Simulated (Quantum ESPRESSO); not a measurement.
# puckered GeSe, 1 layer, stepped through biaxial strain, part 3 of 7

Wanted: a table for puckered GeSe, 1 layer against biaxial strain, and what can be fitted to it.

Quantum ESPRESSO 7.5; plane-wave DFT, PBE, GBRV ultrasoft pseudopotentials.

So far. Step 2 (Variable-cell relaxation of the reference):  The last row is no step: it is a fresh SCF in the final cell with a new plane-wave basis, -0 meV from the row before. Step 3 (Relaxing the ions, -4 %): The relaxation lowers the energy by 12 meV an atom.

### Step 4. Self-consistent run, -4 %

The self-consistent run of this member.

Contents of m0.scf.in:

```
&control
  prefix = 'm0.scf'
  outdir = './out'
  pseudo_dir = './pseudo'
  calculation = 'scf'
  tprnfor = .true.
/
&system
  ibrav = 0
  nat = 4
  ntyp = 2
  ecutwfc = 40
  ecutrho = 200
  occupations = 'smearing'
  smearing = 'fd'
  degauss = 0.002
  nbnd = 24
/
&electrons
  conv_thr = 1e-09
  mixing_beta = 0.4
  electron_maxstep = 120
  mixing_mode = 'plain'
/
ATOMIC_SPECIES
  Ge  72.6300  ge_pbe_v1.4.uspp.F.UPF
  Se  78.9710  se_pbe_v1.uspp.F.UPF
CELL_PARAMETERS angstrom
  4.11531745056000 0.00000000000000 0.00000000000000
  0.00000000000000 3.81248989920000 0.00000000000000
  0.00000000000000 0.00000000000000 17.59600000000000
ATOMIC_POSITIONS crystal
  Ge  0.030466966100 0.000000000000 0.432447448100
  Se  0.469533033900 0.500000000000 0.422982305800
  Se  0.969533033900 0.000000000000 0.577017694200
  Ge  0.530466966100 0.500000000000 0.567552551900
K_POINTS automatic
  8 8 1 0 0 0
```

Started as:

```console
$ OMP_NUM_THREADS=1 mpirun -n 4 pw.x -nk 4 -in m0.scf.in > m0.scf.out
```

What it wrote:

```text
[banner, memory and clock lines left out]
Program PWSCF v.7.5 starts
[citation notice left out]

[...]
Message from routine setup:
[...]
bravais-lattice index     =            0
     lattice parameter (alat)  =       7.7768  a.u.
     unit-cell volume          =    1863.0418 (a.u.)^3
     number of atoms/cell      =            4
     number of atomic types    =            2
     number of electrons       =        40.00
     number of Kohn-Sham states=           24
     kinetic-energy cutoff     =      40.0000  Ry
     charge density cutoff     =     200.0000  Ry
     scf convergence threshold =      1.0E-09
     mixing beta               =       0.4000
     number of iterations used =            8  plain     mixing
     Exchange-correlation= SLA  PW   PBE  PBE
                           (   1   4   3   4   0   0   0)

[...]
PseudoPot. # 1 for Ge read from file:
     ./pseudo/ge_pbe_v1.4.uspp.F.UPF
     Pseudo is Ultrasoft + core correction, Zval = 14.0
     Generated by new atomic code, or converted to UPF format
     Using radial grid of  873 points,  6 beta functions with:
                l(1) =   0
                l(2) =   0
                l(3) =   1
                l(4) =   1
                l(5) =   2
                l(6) =   2
     Q(r) pseudized with  8 coefficients,  rinner =    1.400   1.400   1.400
                                                       1.400   1.400

     PseudoPot. # 2 for Se read from file:
     ./pseudo/se_pbe_v1.uspp.F.UPF
     Pseudo is Ultrasoft + core correction, Zval =  6.0
     Generated by new atomic code, or converted to UPF format
     Using radial grid of  877 points,  6 beta functions with:
                l(1) =   0
                l(2) =   0
                l(3) =   1
                l(4) =   1
                l(5) =   2
                l(6) =   2
     Q(r) pseudized with  8 coefficients,  rinner =    1.300   1.300   1.300
                                                       1.300   1.300

     atomic species   valence    mass     pseudopotential
     Ge               14.00    72.63000     Ge( 1.00)
     Se                6.00    78.97100     Se( 1.00)

      4 Sym. Ops. (no inversion) found ( 2 have fractional translation)

[...]
number of k points=    25  Fermi-Dirac smearing, width (Ry)=  0.0020
[...]
Dense  grid:    88995 G-vectors     FFT dimensions: (  36,  36, 150)

     Smooth grid:    63771 G-vectors     FFT dimensions: (  32,  30, 135)

     Initial potential from superposition of free atoms

     starting charge      39.9981, renormalised to      40.0000

     negative rho (up, down):  2.840E-04 0.000E+00
     Starting wfcs are   26 randomized atomic wfcs

     per-process dynamical memory:    80.1 Mb

     Self-consistent Calculation

     iteration #  1     ecut=    40.00 Ry     beta= 0.40
     Davidson diagonalization with overlap
     ethr =  1.00E-02,  avg # of iterations =  2.2

     Threshold (ethr) on eigenvalues was too large:
     Diagonalizing with lowered threshold

     Davidson diagonalization with overlap
     ethr =  1.69E-04,  avg # of iterations =  3.2

     negative rho (up, down):  2.463E-04 0.000E+00

     total energy              =    -514.54644646 Ry
     estimated scf accuracy    <       0.06643387 Ry

     iteration #  2     ecut=    40.00 Ry     beta= 0.40
[...]
negative rho (up, down):  2.574E-04 0.000E+00

[...]
total energy              =    -514.55608618 Ry
     estimated scf accuracy    <       0.00755803 Ry

     iteration #  3     ecut=    40.00 Ry     beta= 0.40
[...]
negative rho (up, down):  3.210E-04 0.000E+00

[...]
total energy              =    -514.55622855 Ry
     estimated scf accuracy    <       0.00206683 Ry

     iteration #  4     ecut=    40.00 Ry     beta= 0.40
[...]
negative rho (up, down):  3.173E-04 0.000E+00

[...]
total energy              =    -514.55637938 Ry
     estimated scf accuracy    <       0.00005620 Ry

     iteration #  5     ecut=    40.00 Ry     beta= 0.40
[...]
negative rho (up, down):  3.171E-04 0.000E+00

[...]
total energy              =    -514.55642681 Ry
     estimated scf accuracy    <       0.00001052 Ry

     iteration #  6     ecut=    40.00 Ry     beta= 0.40
[...]
negative rho (up, down):  3.193E-04 0.000E+00

[...]
total energy              =    -514.55642871 Ry
     estimated scf accuracy    <       0.00000044 Ry

     iteration #  7     ecut=    40.00 Ry     beta= 0.40
[...]
negative rho (up, down):  3.214E-04 0.000E+00

[...]
total energy              =    -514.55642903 Ry
     estimated scf accuracy    <       0.00000010 Ry

     iteration #  8     ecut=    40.00 Ry     beta= 0.40
[...]
negative rho (up, down):  3.232E-04 0.000E+00

[...]
total energy              =    -514.55642906 Ry
     estimated scf accuracy    <          8.0E-09 Ry

     iteration #  9     ecut=    40.00 Ry     beta= 0.40
[...]
negative rho (up, down):  3.246E-04 0.000E+00

[...]
total energy              =    -514.55642905 Ry
     estimated scf accuracy    <          2.1E-09 Ry

     iteration # 10     ecut=    40.00 Ry     beta= 0.40
[...]
negative rho (up, down):  3.269E-04 0.000E+00

[...]
End of self-consistent calculation

          k = 0.0000 0.0000 0.0000 (  7971 PWs)   bands (ev):

   -25.0459 -25.0336 -25.0328 -25.0312 -25.0262 -25.0186 -25.0141 -25.0124
   -25.0104 -25.0047 -14.9147 -13.5256  -7.5126  -6.5102  -4.3818  -4.2708
    -3.6625  -2.7602  -2.3268  -1.5114   1.1423   2.6586   3.3152   3.7322

          k = 0.0000 0.1349 0.0000 (  7969 PWs)   bands (ev):

   -25.0447 -25.0336 -25.0329 -25.0318 -25.0257 -25.0188 -25.0146 -25.0115
   -25.0111 -25.0045 -14.8035 -13.4657  -7.8263  -6.7385  -4.5094  -4.1607
    -3.5591  -2.7486  -1.9723  -1.5205   1.1031   3.1681   3.1971   3.4709

[...]
the Fermi energy is     0.3008 ev

!    total energy              =    -514.55642905 Ry
     estimated scf accuracy    <          1.5E-10 Ry
     smearing contrib. (-TS)   =      -0.00000001 Ry
     internal energy E=F+TS    =    -514.55642904 Ry

     The total energy is F=E-TS. E is the sum of the following terms:
     one-electron contribution =   -1354.91510978 Ry
     hartree contribution      =     697.71134433 Ry
     xc contribution           =    -175.87456712 Ry
     ewald contribution        =     318.52190353 Ry

     convergence has been achieved in  10 iterations

     negative rho (up, down):  3.269E-04 0.000E+00

     Forces acting on atoms (cartesian axes, Ry/au):

     atom    1 type  1   force =    -0.00008873    0.00000000    0.00001485
     atom    2 type  2   force =     0.00008873    0.00000000   -0.00003972
     atom    3 type  2   force =     0.00008873    0.00000000    0.00003972
     atom    4 type  1   force =    -0.00008873   -0.00000000   -0.00001485

     Total force =     0.000187     Total SCF correction =     0.000056
     SCF correction compared to forces is large: reduce conv_thr to get better values

[...]
```

Elapsed: 35 s, on 4 MPI ranks of Arm Neoverse V1, shared host; peak memory 0.69 GiB; 2.3 min of CPU time.

Read from the output:

* free energy: -7000.8969 eV
* valence top, on the run's zero: -0.04271 eV
* conduction bottom, on the run's zero: 0.6443 eV
* gap by band count: 0.6870 eV

### Step 5. Potential by pp.x, -4 %

plot_num = 11 writes the bare and Hartree potential, from which vacuum levels or, in a crystal, the mean potential are read.

Contents of m0.pot.in:

```
&inputpp
  prefix = 'm0.scf'
  outdir = './out'
  filplot = 'm0.pot.dat'
  plot_num = 11
/
```

Started as:

```console
$ OMP_NUM_THREADS=1 mpirun -n 4 pp.x -in m0.pot.in > m0.pot.out
```

What it wrote:

```text
[banner, memory and clock lines left out]
Program POST-PROC v.7.5 starts

          URL

     ./out/m0.scf.save/

     IMPORTANT: XC functional enforced from input :
     Exchange-correlation= PBE
                           (   1   4   3   4   0   0   0)
     Any further DFT definition will be discarded
     Please, verify this is what you really want

     negative rho (up, down):  3.269E-04 0.000E+00

     Calling punch_plot, plot_num =  11
     Writing data to file  m0.pot.dat
     Message from routine chdens:
     namelist plot not found or invalid, exiting
```

Wall time 1.1 s (4 MPI ranks); peak memory 0.11 GiB; 4 s of CPU time.

Read from the output:

```
slope of the potential above                                          : 1.03e-4 eV/Å
upper vacuum line continued to the top atoms, over the valence top    : 3.973 eV
slope of the potential below                                          : -6.84e-5 eV/Å
lower vacuum line continued to the bottom atoms, over the valence top : 3.974 eV
vacuum level at the upper face over the valence top of the mesh       : 3.974 eV
vacuum level at the lower face over the valence top of the mesh       : 3.974 eV
```

Electrostatic potential energy of an electron; zero at the highest filled level of the SCF mesh. Potential energy, planar mean against z:

| z (Å) | potential energy, planar mean (eV) |
| --- | --- |
| 0.0 | 3.97 |
| 0.5 | 3.97 |
| 1.0 | 3.97 |
| 1.5 | 3.97 |
| 2.0 | 3.97 |
| 2.5 | 3.97 |
| 3.0 | 3.97 |
| 3.5 | 3.97 |
| 4.0 | 3.97 |
| 4.5 | 3.96 |
| 5.0 | 3.94 |
| 5.5 | 3.82 |
| 6.0 | 3.28 |
| 6.5 | 0.910 |
| 7.0 | -8.45 |
| 7.5 | -16.1 |
| 8.0 | -8.97 |
| 8.5 | -0.426 |
| 9.0 | 0.307 |
| 9.5 | -6.84 |
| 10.0 | -15.6 |
| 10.5 | -10.9 |
| 11.0 | -0.0706 |
| 11.5 | 3.06 |
| 12.0 | 3.76 |
| 12.5 | 3.92 |
| 13.0 | 3.96 |
| 13.5 | 3.97 |
| 14.0 | 3.97 |
| 14.5 | 3.97 |
| 15.0 | 3.97 |
| 15.5 | 3.97 |
| 16.0 | 3.97 |
| 16.5 | 3.97 |
| 17.0 | 3.97 |

[end of part 3 of 7]

[Logs are printed without paths, hosts, clocks, repeated set-up lines and the standing remarks that a program may print on its own settings, such as how far it seeks lower states.]

[Hosts, paths, dates, database ids (printed as entryN), source tags and the programs' standing remarks are cut or masked in the printed files.]

[Maps of the electrostatic potential energy from the unnamed code leave out the sawtooth potential of an applied field or a dipole correction, so their vacuum need not be flat; planar profiles and work functions include it.]
